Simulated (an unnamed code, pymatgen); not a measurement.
**Diffraction from BaCuSCl with Mg in place of Ba**

Space group P4/nmm (no. 129, origin choice 1), a = 4.5419 Å, c = 9.2326 Å.

| site | atom | x | y | z |
| --- | --- | --- | --- | --- |
| 2c | Ba | 1/2 | 0 | 0.2199 |
| 2b | Cu | 0 | 0 | 1/2 |
| 2a | Cl | 0 | 0 | 0 |
| 2c | S | 1/2 | 0 | 0.6114 |

The structure is made up (other elements in a known structure type) and was relaxed with DFT (PBE) in that symmetry; it need not be stable.

Calculated pattern (pymatgen): kinematic powder X-ray diffraction, neutral independent atoms without anomalous dispersion, Lorentz-polarisation factor of an unpolarised beam without monochromator, no thermal factor.

Radiation: Cu Kα (mean) X-rays, λ = 1.54184 Å; lines of intensity 1 or more. Sites are counted in the order of the table. The series: Mg in place of Ba, at the fixed cell. At x = 0.5 the mixed sites hold 0.5 Ba, 0.5 Mg (multiplicity 2), and the other members scale with x.

The cell is held, so positions stay and only intensities move (strongest line of each pattern = 100).

```
2θ (°)  hkl  x = 0    0.1    0.5
  9.58  001   10.8   13.3   29.9
 19.23  002     <1     <1    5.9
 21.81  101   70.9   63.3   30.9
 27.55  102   24.0   23.9   23.1
 27.78  110    6.0    4.5     <1
 29.01  003    5.8    5.5    4.3
 29.45  111    3.0    2.9    2.3
 34.01  112  100.0  100.0  100.0
 35.23  103   35.8   34.3   27.3
 39.02  004    9.9    9.9    9.8
 39.69  200   47.3   47.8   50.2
 40.92  201    1.4    1.8    4.0
 44.01  104    6.2    5.6    3.0
 44.46  202     <1     <1    2.0
 45.74  211   20.7   18.5    9.3
 48.57  114     <1    1.5    6.7
 48.99  212    9.0    8.9    8.4
 49.35  005    1.8    1.6     <1
 49.91  203    5.5    5.3    4.2
 53.58  105    4.2    4.0    2.9
 54.10  213   20.1   19.2   15.0
 56.88  204   12.6   12.6   12.3
 57.38  220   15.2   15.3   15.9
 57.58  115   12.7   12.6   11.7
```

Among lines that reach an intensity of 2 and stay in both lists, at x = 0.5 001 rises most in proportion (10.8 to 29.9) and 101 falls most (70.9 to 30.9). Each list is scaled to its own strongest line, so a change of that line moves all others; ratios of lines are what counts.

The contrast between Ba and Mg is 44 electrons for X-rays and 0.30 fm for neutrons (5.07 and 5.375 fm).

Q: Read x from I(001) = 24.42, I(101) = 39.14.

The ratio I(001)/I(101) runs 0.152 at 0, 0.210 at 0.1, 0.968 at 0.5. The sample's 0.624 interpolates to 0.385 on a logarithmic scale of the ratio; the value used was 0.4.

The same ends with neutrons of λ = 1.5402 Å (no thermal factor), 2θ from 5° to 70°, the lines of either list (24 at most); a dash means not among the strongest:

| 2θ (°) | hkl | x = 0 | 0.5 |
| --- | --- | --- | --- |
| 19.21 | 002 | 27.4 | 26.5 |
| 21.78 | 101 | 5.0 | 5.4 |
| 27.52 | 102 | 7.0 | 7.1 |
| 27.75 | 110 | 13.9 | 13.3 |
| 29.41 | 111 | 2.7 | 2.6 |
| 33.97 | 112 | 100.0 | 100.0 |
| 35.19 | 103 | 9.2 | 9.4 |
| 38.98 | 004 | 14.1 | 14.0 |
| 39.65 | 200 | 51.8 | 51.7 |
| 44.41 | 202 | 22.7 | 22.0 |
| 45.69 | 211 | 2.5 | 2.7 |
| 48.52 | 114 | 30.4 | 29.6 |
| 48.94 | 212 | 4.9 | 5.0 |
| 54.03 | 213 | 8.7 | 8.9 |
| 56.81 | 204 | 29.6 | 29.6 |
| 57.31 | 220 | 27.7 | 27.7 |
| 57.51 | 115 | 2.1 | 2.2 |
| 60.06 | 006 | 3.8 | 3.8 |
| 61.03 | 222 | 13.5 | 13.1 |
| 64.85 | 310 | 6.4 | 6.1 |
| 65.03 | 205 | 5.4 | 5.5 |
| 67.41 | 116 | 29.8 | 29.6 |
| 68.32 | 312 | 62.6 | 62.6 |
| 68.61 | 215 | 2.1 | 2.2 |

Wall times in the study that this comes from, which may hold more runs than are used here (BaCuSCl), all on 4 threads of Arm Neoverse V1, shared host:

| program | run | level | atoms | k-mesh | cutoff | runs | wall time |
| --- | --- | --- | --- | --- | --- | --- | --- |
| pymatgen | X-ray powder pattern | – | – | – | – | 3 | 1.4 s each |
| pymatgen | neutron powder pattern | – | – | – | – | 2 | 1.4 s each |
| unnamed code | cell relaxation | PBE, spin-polarised | 8 | 6×6×3 | 420 eV | 1 | 56 s |

[Logs are printed without paths, hosts, clocks, repeated set-up lines and the standing remarks that a program may print on its own settings, such as how far it seeks lower states.]

[A formula made up here can match a known compound.]
